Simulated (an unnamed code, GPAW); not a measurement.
# Geometry or basis: what sets the conductance of an In chain with a Cu atom bridging one bond

Aim: the conductance of an In chain with a Cu atom bridging one bond after relaxation, and whether geometry, basis or functional moves it most.

Method: unnamed-code plane waves; relaxation of the junction with the lead ends held, in the first sound run; inputs show where later runs differ, in GPAW 26.7.0 and the unnamed code.

**1. The structure**

The cell holds 13 atoms: 12 In and 1 Cu. Its edges and angles: a = 9.000 Å, b = 9.000 Å, c = 35.600 Å, α = 90.0°, β = 90.0°, γ = 90.0°. Regions: left lead, 6 atoms (6 In); channel, 1 atom (1 Cu); right lead, 6 atoms (6 In). Vacuum lies along a and b. The structure is stacked along c, and the current runs across the ab planes.

**2. Relaxing the atoms**

Transmission follows bond lengths closely, so the atoms between the held lead ends are relaxed first, from a slightly shaken start that lets symmetry break.

Contents of input.yaml:

```yaml
crystal:
  lattice:
    - [9.0, 0.0, 0.0]
    - [0.0, 9.0, 0.0]
    - [0.0, 0.0, 35.6]
  atoms:
    - { symbol: In, position: [0.5, 0.5, 0.0414325843] }
    - { symbol: In, position: [0.5, 0.5, 0.1242977528] }
    - { symbol: In, position: [0.5, 0.5, 0.2071629213] }
    - { symbol: In, position: [0.5, 0.5, 0.2900280899] }
    - { symbol: In, position: [0.5060891885, 0.4897388936, 0.3737006157] }
    - { symbol: In, position: [0.5002321241, 0.5043941667, 0.4560833954] }
    - { symbol: Cu, position: [0.7379224481, 0.5001058125, 0.4995649752] }
    - { symbol: In, position: [0.5019349497, 0.5014403562, 0.5439408657] }
    - { symbol: In, position: [0.4991756539, 0.5023981356, 0.6277002663] }
    - { symbol: In, position: [0.5, 0.5, 0.7099719101] }
    - { symbol: In, position: [0.5, 0.5, 0.7928370787] }
    - { symbol: In, position: [0.5, 0.5, 0.8757022472] }
    - { symbol: In, position: [0.5, 0.5, 0.9585674157] }
kpoints:
  mp_grid: { grid: [1, 1, 2] }
hamiltonian:
  xc: pbe
scf:
  occupations: { method: fermi_dirac, width: 0.1 }
relax:
  f_tol: 0.03
  max_steps: 80
  constraints: [{ sites: [0, 1, 2, 3, 9, 10, 11, 12] }]
```

On the command line:

```bash
> dft run input.yaml --threads 4 --pin off --max-ram 8192MiB --backend cpu --events-out ev --progress --plain --runs-dir out
```

Numbers of over 12 decimals in the logs are rounded to 6 here.

The program printed:

```text
Engine: dft, x86_64-unknown-linux-gnu
Pseudopotentials: kind: paw
Pseudopotential: In, paw, valence charge 13, recommended cutoff 420 eV (normal), In.paw
Pseudopotential: Cu, paw, valence charge 19, recommended cutoff 420 eV (normal), Cu.paw
Functional definition: PBE
  parameter kappa = 0.804
  parameter beta = 0.066725
  exchange = pbe_x(kappa = kappa, mu = beta*pi^2/3)
  correlation = pbe_c(beta = beta)
Crystal: 13 atoms, lattice volume = 2883.600 Å³
Basis set: ecut = 420 eV, 56259 PW (Γ), exchange–correlation on 128×128×480 points (8 copies of the dense FFT grid, shifted against one another)
Bands: 105, of which v1, the nominal top of the filled ones, is band 88 counted from 1 (87 counted from 0)
Symmetry: 1 space group operations
Space group: P1 (ITA 1), of the structure as read, at distance tolerance 1.4e-4 Å
k-points: 2
Non-local potential: In, projectors of the file, l = 0: 2, l = 1: 2, l = 2: 2, l = 3: 2
Non-local potential: Cu, projectors of the file, l = 0: 3, l = 1: 2, l = 2: 3, l = 3: 1
PAW form: soft (Blöchl's): semilocal exchange-correlation on the pseudo side does not see the compensation charge
PAW one-centre angular grid: In, 590 points (default); XC on 64 Gauss nodes
PAW one-centre angular grid: Cu, 590 points (default); XC on 64 Gauss nodes
Initial density: superposition of atomic densities (neutral atoms: chi_scale 0, normalization atom), corrected by the library's trained network
Initial wavefunctions: pseudopotential atomic-orbital guess
Functional: x = pbe(κ = 0.804, μ = 0.219515), c = pbe(β = 0.066725)
SCF iter   1: F=—  HF=-73784.124586 eV  |F-HF|=—  |Δ(HF+E_count)|=         —  Δρ=1.43e-3  dr2=1.15e0  ethr=1.77e-3  ⟨swp⟩=7.5  Hψ=750  notcnv=0
preconditioner: auto → LDOS  [metal: Δε(μ)=0.102 eV  Ē_g=12.602 eV  σ=0.100 eV  W_gap=0.24  n_scr=246 (ndim 8)  ℏωp=8.9 eV  f_vac=0.711  D(μ)=26.81/eV (n_scr^D=102)  β→1.0]
SCF iter   2: F=—  HF=-73784.096663 eV  |F-HF|=—  |Δ(HF+E_count)|=   2.79e-2  Δρ=8.49e-4  dr2=2.47e-2  ethr=6.59e-4  ⟨swp⟩=2.0  Hψ=251  notcnv=0
SCF iter   3: F=—  HF=-73784.108986 eV  |F-HF|=—  |Δ(HF+E_count)|=   1.23e-2  Δρ=1.54e-3  dr2=4.58e-2  ethr=1.41e-5  ⟨swp⟩=3.0  Hψ=420  notcnv=0
SCF iter   4: F=—  HF=-73784.101193 eV  |F-HF|=—  |Δ(HF+E_count)|=   7.79e-3  Δρ=5.70e-4  dr2=7.26e-3  ethr=1.41e-5  ⟨swp⟩=2.0  Hψ=409  notcnv=0
SCF iter   5: F=—  HF=-73784.100485 eV  |F-HF|=—  |Δ(HF+E_count)|=   7.08e-4  Δρ=1.27e-4  dr2=9.28e-4  ethr=4.15e-6  ⟨swp⟩=2.0  Hψ=377  notcnv=0
SCF iter   6: F=—  HF=-73784.100328 eV  |F-HF|=—  |Δ(HF+E_count)|=   1.56e-4  Δρ=4.15e-5  dr2=1.44e-4  ethr=5.30e-7  ⟨swp⟩=2.0  Hψ=375  notcnv=0
SCF iter   7: F=—  HF=-73784.100341 eV  |F-HF|=—  |Δ(HF+E_count)|=   1.24e-5  Δρ=1.96e-5  dr2=2.59e-5  ethr=8.24e-8  ⟨swp⟩=2.0  Hψ=250  notcnv=0
SCF iter   8: F=-73784.100335 eV  HF=-73784.100339 eV  |F-HF|=3.86e-6  |Δ(HF+E_count)|=   1.76e-6  Δρ=1.13e-5  dr2=6.68e-6  ethr=1.29e-8  ⟨swp⟩=5.0  Hψ=637  notcnv=0
SCF 1 converged in 8 iterations: F = -73784.100335 eV  dr2 = 6.68e-6
  greatest PAW one-centre occupation: 1.000 electrons in one spin orbital (limit 2), on the Cu atom at site 6 (counted from 0), in its partial waves of l = 0
relax step   1: F+E_penalty+E_count = -73784.10033502 eV  Δ(F+E_penalty+E_count) = +0.000e0 eV  max|allowed force component| = 5.625e-1 eV/Å  Δτ_max = 0.0000 Å  (8 SCF iters, dr2 threshold 2.25e-5 eV, accepted)
Initial density: handed on by an earlier stage of this run
Initial wavefunctions: those handed on with the density
iter 1 solved again at ethr=7.16e-5 eV; its pass at ethr=3.10e-3 eV (dr2=1.25e-1 eV) is discarded
SCF iter   1: F=—  HF=-73784.169173 eV  |F-HF|=—  |Δ(HF+E_count)|=         —  Δρ=1.01e-3  dr2=1.26e-1  ethr=7.16e-5  ⟨swp⟩=1.0  Hψ=720  notcnv=0
preconditioner: auto → LDOS  [metal: Δε(μ)=0.120 eV  Ē_g=12.563 eV  σ=0.100 eV  W_gap=0.28  n_scr=246 (ndim 8)  ℏωp=8.9 eV  f_vac=0.708  D(μ)=27.37/eV (n_scr^D=102)  β→1.0]
SCF iter   2: F=—  HF=-73784.159365 eV  |F-HF|=—  |Δ(HF+E_count)|=   9.81e-3  Δρ=7.91e-4  dr2=1.67e-2  ethr=7.16e-5  ⟨swp⟩=2.0  Hψ=244  notcnv=0
SCF iter   3: F=—  HF=-73784.165079 eV  |F-HF|=—  |Δ(HF+E_count)|=   5.71e-3  Δρ=1.26e-3  dr2=2.95e-2  ethr=9.56e-6  ⟨swp⟩=2.0  Hψ=432  notcnv=0
SCF iter   4: F=—  HF=-73784.159554 eV  |F-HF|=—  |Δ(HF+E_count)|=   5.53e-3  Δρ=2.83e-4  dr2=2.30e-3  ethr=9.56e-6  ⟨swp⟩=2.0  Hψ=385  notcnv=0
SCF iter   5: F=—  HF=-73784.159288 eV  |F-HF|=—  |Δ(HF+E_count)|=   2.65e-4  Δρ=6.94e-5  dr2=3.45e-4  ethr=1.31e-6  ⟨swp⟩=2.0  Hψ=407  notcnv=0
SCF iter   6: F=—  HF=-73784.159243 eV  |F-HF|=—  |Δ(HF+E_count)|=   4.52e-5  Δρ=1.88e-5  dr2=4.69e-5  ethr=1.97e-7  ⟨swp⟩=2.0  Hψ=380  notcnv=0
SCF iter   7: F=-73784.159240 eV  HF=-73784.159251 eV  |F-HF|=1.14e-5  |Δ(HF+E_count)|=   8.23e-6  Δρ=1.14e-5  dr2=1.57e-5  ethr=1.13e-8  ⟨swp⟩=5.0  Hψ=645  notcnv=0
SCF 2 converged in 7 iterations: F = -73784.159240 eV  dr2 = 1.57e-5
relax step   2: F+E_penalty+E_count = -73784.15923979 eV  Δ(F+E_penalty+E_count) = -5.890e-2 eV  max|allowed force component| = 6.599e-2 eV/Å  Δτ_max = 0.1189 Å  (7 SCF iters, dr2 threshold 1.98e-5 eV, accepted)
SCF iter   1: F=—  HF=-73784.208428 eV  |F-HF|=—  |Δ(HF+E_count)|=         —  Δρ=1.13e-3  dr2=7.26e-2  ethr=1.58e-3  ⟨swp⟩=6.0  Hψ=495  notcnv=0
preconditioner: auto → LDOS  [metal: Δε(μ)=0.121 eV  Ē_g=12.559 eV  σ=0.100 eV  W_gap=0.28  n_scr=246 (ndim 8)  ℏωp=8.9 eV  f_vac=0.707  D(μ)=27.33/eV (n_scr^D=102)  β→1.0]
SCF iter   2: F=—  HF=-73784.203239 eV  |F-HF|=—  |Δ(HF+E_count)|=   5.19e-3  Δρ=1.06e-3  dr2=2.51e-2  ethr=4.15e-5  ⟨swp⟩=2.0  Hψ=444  notcnv=0
SCF iter   3: F=—  HF=-73784.203008 eV  |F-HF|=—  |Δ(HF+E_count)|=   2.31e-4  Δρ=8.21e-4  dr2=1.30e-2  ethr=1.43e-5  ⟨swp⟩=2.0  Hψ=400  notcnv=0
SCF iter   4: F=—  HF=-73784.200673 eV  |F-HF|=—  |Δ(HF+E_count)|=   2.33e-3  Δρ=1.76e-4  dr2=1.03e-3  ethr=7.43e-6  ⟨swp⟩=2.0  Hψ=406  notcnv=0
SCF iter   5: F=—  HF=-73784.200505 eV  |F-HF|=—  |Δ(HF+E_count)|=   1.68e-4  Δρ=4.05e-5  dr2=1.44e-4  ethr=5.88e-7  ⟨swp⟩=2.0  Hψ=362  notcnv=0
SCF iter   6: F=—  HF=-73784.200540 eV  |F-HF|=—  |Δ(HF+E_count)|=   3.46e-5  Δρ=1.79e-5  dr2=2.84e-5  ethr=8.24e-8  ⟨swp⟩=2.0  Hψ=261  notcnv=0
SCF iter   7: F=—  HF=-73784.200766 eV  |F-HF|=—  |Δ(HF+E_count)|=   2.26e-4  Δρ=5.00e-6  dr2=2.88e-6  ethr=1.62e-8  ⟨swp⟩=2.0  Hψ=382  notcnv=0
SCF iter   8: F=—  HF=-73784.200766 eV  |F-HF|=—  |Δ(HF+E_count)|=   9.42e-7  Δρ=2.23e-6  dr2=7.51e-7  ethr=1.65e-9  ⟨swp⟩=2.0  Hψ=230  notcnv=0
SCF iter   9: F=—  HF=-73784.200767 eV  |F-HF|=—  |Δ(HF+E_count)|=   4.52e-8  Δρ=1.50e-6  dr2=1.32e-7  ethr=4.29e-10  ⟨swp⟩=2.0  Hψ=374  notcnv=0
SCF iter  10: F=-73784.200766 eV  HF=-73784.200767 eV  |F-HF|=2.09e-8  |Δ(HF+E_count)|=   2.65e-8  Δρ=7.24e-7  dr2=3.80e-8  ethr=5.71e-11  ⟨swp⟩=4.0  Hψ=638  notcnv=0
SCF 3 converged in 10 iterations: F = -73784.200766 eV  dr2 = 3.80e-8
relax step   3: F+E_penalty+E_count = -73784.20076649 eV  Δ(F+E_penalty+E_count) = -4.153e-2 eV  max|allowed force component| = 1.182e-1 eV/Å  Δτ_max = 0.1958 Å  (10 SCF iters, accepted)
[...]
relax step   4: F+E_penalty+E_count = -73784.26398109 eV  Δ(F+E_penalty+E_count) = -6.321e-2 eV  max|allowed force component| = 1.089e-1 eV/Å  Δτ_max = 0.1946 Å  (10 SCF iters, accepted)
[...]
relax step   5: F+E_penalty+E_count = -73784.32815315 eV  Δ(F+E_penalty+E_count) = -6.417e-2 eV  max|allowed force component| = 8.683e-2 eV/Å  Δτ_max = 0.1931 Å  (7 SCF iters, dr2 threshold 1.01e-5 eV, accepted)
[...]
relax step   6: F+E_penalty+E_count = -73784.35488608 eV  Δ(F+E_penalty+E_count) = -2.673e-2 eV  max|allowed force component| = 2.773e-2 eV/Å  Δτ_max = 0.1944 Å  (8 SCF iters, dr2 threshold 4.79e-6 eV, accepted)
[...]
relax step   7: F+E_penalty+E_count = -73784.35488898 eV  Δ(F+E_penalty+E_count) = -2.902e-6 eV  max|allowed force component| = 2.765e-2 eV/Å  Δτ_max = 0.0000 Å  (5 SCF iters, accepted)
[...]
relax step   8: F+E_penalty+E_count = -73784.35906138 eV  Δ(F+E_penalty+E_count) = -4.172e-3 eV  max|allowed force component| = 2.303e-2 eV/Å  Δτ_max = 0.1559 Å  (10 SCF iters, accepted)
[...]
relax step   9: F+E_penalty+E_count = -73784.36032079 eV  Δ(F+E_penalty+E_count) = -1.259e-3 eV  max|allowed force component| = 1.098e-2 eV/Å  Δτ_max = 0.0659 Å  (9 SCF iters, accepted)
SCF iter   1: F=—  HF=-73784.360876 eV  |F-HF|=—  |Δ(HF+E_count)|=         —  Δρ=2.86e-4  dr2=2.53e-3  ethr=1.11e-5  ⟨swp⟩=3.5  Hψ=533  notcnv=0
preconditioner: auto → LDOS  [metal: Δε(μ)=0.061 eV  Ē_g=12.525 eV  σ=0.100 eV  W_gap=0.15  n_scr=246 (ndim 8)  ℏωp=8.9 eV  f_vac=0.706  D(μ)=25.18/eV (n_scr^D=94)  β→1.0]
SCF iter   2: F=—  HF=-73784.360702 eV  |F-HF|=—  |Δ(HF+E_count)|=   1.73e-4  Δρ=3.12e-4  dr2=1.97e-3  ethr=1.45e-6  ⟨swp⟩=2.0  Hψ=417  notcnv=0
SCF iter   3: F=—  HF=-73784.360525 eV  |F-HF|=—  |Δ(HF+E_count)|=   1.77e-4  Δρ=2.22e-4  dr2=9.28e-4  ethr=1.13e-6  ⟨swp⟩=2.0  Hψ=385  notcnv=0
SCF iter   4: F=—  HF=-73784.360365 eV  |F-HF|=—  |Δ(HF+E_count)|=   1.61e-4  Δρ=6.05e-5  dr2=8.45e-5  ethr=5.30e-7  ⟨swp⟩=2.0  Hψ=372  notcnv=0
SCF iter   5: F=—  HF=-73784.360587 eV  |F-HF|=—  |Δ(HF+E_count)|=   2.22e-4  Δρ=1.08e-5  dr2=4.47e-6  ethr=4.83e-8  ⟨swp⟩=2.0  Hψ=372  notcnv=0
SCF iter   6: F=—  HF=-73784.360588 eV  |F-HF|=—  |Δ(HF+E_count)|=   1.33e-6  Δρ=4.02e-6  dr2=9.15e-7  ethr=2.55e-9  ⟨swp⟩=2.0  Hψ=393  notcnv=0
SCF iter   7: F=—  HF=-73784.360588 eV  |F-HF|=—  |Δ(HF+E_count)|=   5.98e-8  Δρ=1.08e-6  dr2=1.11e-7  ethr=5.23e-10  ⟨swp⟩=2.0  Hψ=376  notcnv=0
SCF iter   8: F=-73784.360588 eV  HF=-73784.360588 eV  |F-HF|=2.01e-8  |Δ(HF+E_count)|=   2.42e-8  Δρ=6.74e-7  dr2=3.29e-8  ethr=5.71e-11  ⟨swp⟩=4.5  Hψ=624  notcnv=0
SCF 10 converged in 8 iterations: F = -73784.360588 eV  dr2 = 3.29e-8
relax step  10: F+E_penalty+E_count = -73784.36058824 eV  Δ(F+E_penalty+E_count) = -2.674e-4 eV  max|allowed force component| = 7.178e-3 eV/Å  Δτ_max = 0.0319 Å  (8 SCF iters, accepted)
SCF converged after 8 iterations
Free energy (F): -73784.360588 eV
Harris-Foulkes:  -73784.360588 eV  (|F-HF|=2.01e-8)
Internal energy: -73783.573814 eV  (E = F + TS)
E sigma→0 (E₀):  -73783.967201 eV
Entropy (-TS):   -0.786774 eV (-60.521 meV/atom)
Fermi energy:    -1.813927 eV
--- Per-component energies (eV) ---
  E_band       = -2884.078644
  E_kinetic    = 3172.941680
  E_local      = -44191.995954  (includes V_loc(G=0)·N_el)
  E_nonlocal   = 4784.332451
  E_hartree    = 19331.869519
  E_xc         = -2662.457232
  E_vxc        = -1286.107611  (∫ρ·V_xc dr)
  E_paw        = -51479.086935  (= ΣΔE_a)
  E_vpaw       = -4026.977774  (= ΣTr[D̂ρ^β])
  E_aug_tail   = 0.000593  (compensation charges beyond the density's cutoff)
  E_ewald      = -2739.177935
  E_smearing   = -0.786774  (= −TS)
  E_closure    = -0.000000  (closes the sum)
  Σ components = -73784.360588   (vs F -73784.360588, Δ=0.00e0)
--- Forces (eV/Å), atoms counted from 1 ---
  atom   1  In    -0.00691724     0.01774772     0.03449292
  atom   2  In     0.00168966     0.00162230     0.08609796
  atom   3  In     0.03888164    -0.05680481    -0.01007556
  atom   4  In    -0.03380778     0.06107340     0.20145159
  atom   5  In     0.00120765    -0.00149580     0.00084425
  atom   6  In    -0.00053496     0.00174973     0.00281329
  atom   7  Cu     0.00274107    -0.00090259    -0.00274941
  atom   8  In    -0.00216952     0.00245929     0.00717788
  atom   9  In    -0.00073614    -0.00160702    -0.00309065
  atom  10  In    -0.03542266    -0.05889238    -0.20747478
  atom  11  In     0.04090847     0.05374273     0.01182837
  atom  12  In     0.00169073    -0.00126500    -0.08693671
  atom  13  In    -0.00750758    -0.01742721    -0.03438094
  max |Σ_I F_I| component: 2.34e-5 eV/Å
--- Relaxed structure (10 steps of the walk, 10 accepted, 0 SCFs on fresh bases) ---
  F+E_penalty+E_count = -73784.36058824 eV   max|allowed force component| = 7.178e-3 eV/Å
  atoms:
    - { symbol: In, position: [0.5, 0.5, 0.041433] }
    - { symbol: In, position: [0.5, 0.5, 0.124298] }
    - { symbol: In, position: [0.5, 0.5, 0.207163] }
    - { symbol: In, position: [0.5, 0.5, 0.2900280899] }
    - { symbol: In, position: [0.550583, 0.424536, 0.374475] }
    - { symbol: In, position: [0.488941, 0.534540, 0.457374] }
    - { symbol: Cu, position: [0.722361, 0.493930, 0.499809] }
    - { symbol: In, position: [0.487304, 0.462803, 0.542121] }
    - { symbol: In, position: [0.553576, 0.571214, 0.625206] }
    - { symbol: In, position: [0.5, 0.5, 0.709972] }
    - { symbol: In, position: [0.5, 0.5, 0.7928370787] }
    - { symbol: In, position: [0.5, 0.5, 0.875702] }
    - { symbol: In, position: [0.5, 0.5, 0.958567] }
```

The job ended after 95 s (4 threads of Intel Xeon Platinum 8259CL at 2.50GHz (Skylake/Cascade Lake), shared host; peak memory 3.6 GiB).

The steps of the relaxation:

```tsv
step	energy less that of the first step (eV)	largest force component (eV/Å)
1	0.0000	0.5625
2	-0.0589	0.0660
3	-0.1004	0.1182
4	-0.1636	0.1089
5	-0.2278	0.0868
6	-0.2546	0.0277
7	-0.2546	0.0277
8	-0.2587	0.0230
9	-0.2600	0.0110
10	-0.2603	0.0072
```

The atoms that moved most (Å):

```tsv
atom	dx	dy	dz	length
In9	0.490	0.619	-0.089	0.794
In5	0.400	-0.587	0.028	0.711
In8	-0.132	-0.348	-0.065	0.377
In6	-0.102	0.271	0.046	0.293
Cu7	-0.140	-0.056	0.009	0.151
```

The relaxed structure:

```cif
data_structure
_symmetry_space_group_name_H-M 'P 1'
_symmetry_Int_Tables_number 1
_cell_length_a 9.0000
_cell_length_b 9.0000
_cell_length_c 35.6000
_cell_angle_alpha 90.000
_cell_angle_beta 90.000
_cell_angle_gamma 90.000
_cell_volume 2883.60
loop_
_atom_site_label
_atom_site_type_symbol
_atom_site_fract_x
_atom_site_fract_y
_atom_site_fract_z
_atom_site_occupancy
In1 In 0.50000 0.50000 0.04143 1
In2 In 0.50000 0.50000 0.12430 1
In3 In 0.50000 0.50000 0.20716 1
In4 In 0.50000 0.50000 0.29003 1
In5 In 0.55058 0.42454 0.37447 1
In6 In 0.48894 0.53454 0.45737 1
Cu7 Cu 0.72236 0.49393 0.49981 1
In8 In 0.48730 0.46280 0.54212 1
In9 In 0.55358 0.57121 0.62521 1
In10 In 0.50000 0.50000 0.70997 1
In11 In 0.50000 0.50000 0.79284 1
In12 In 0.50000 0.50000 0.87570 1
In13 In 0.50000 0.50000 0.95857 1
```

Numbers from this step:

| Item | Value |
| --- | --- |
| free energy | -73784.3606 eV |
| smearing term TS | 0.7868 eV |
| symmetry operations | 1 |

The relaxation lowered the energy of the cell by 0.260 eV.

[end of part 1 of 4]

[Logs are printed without paths, hosts, clocks, repeated set-up lines and the standing remarks that a program may print on its own settings, such as how far it seeks lower states.]

[Hosts, paths, dates, database ids (printed as entryN), source tags and the programs' standing remarks are cut or masked in the printed files.]
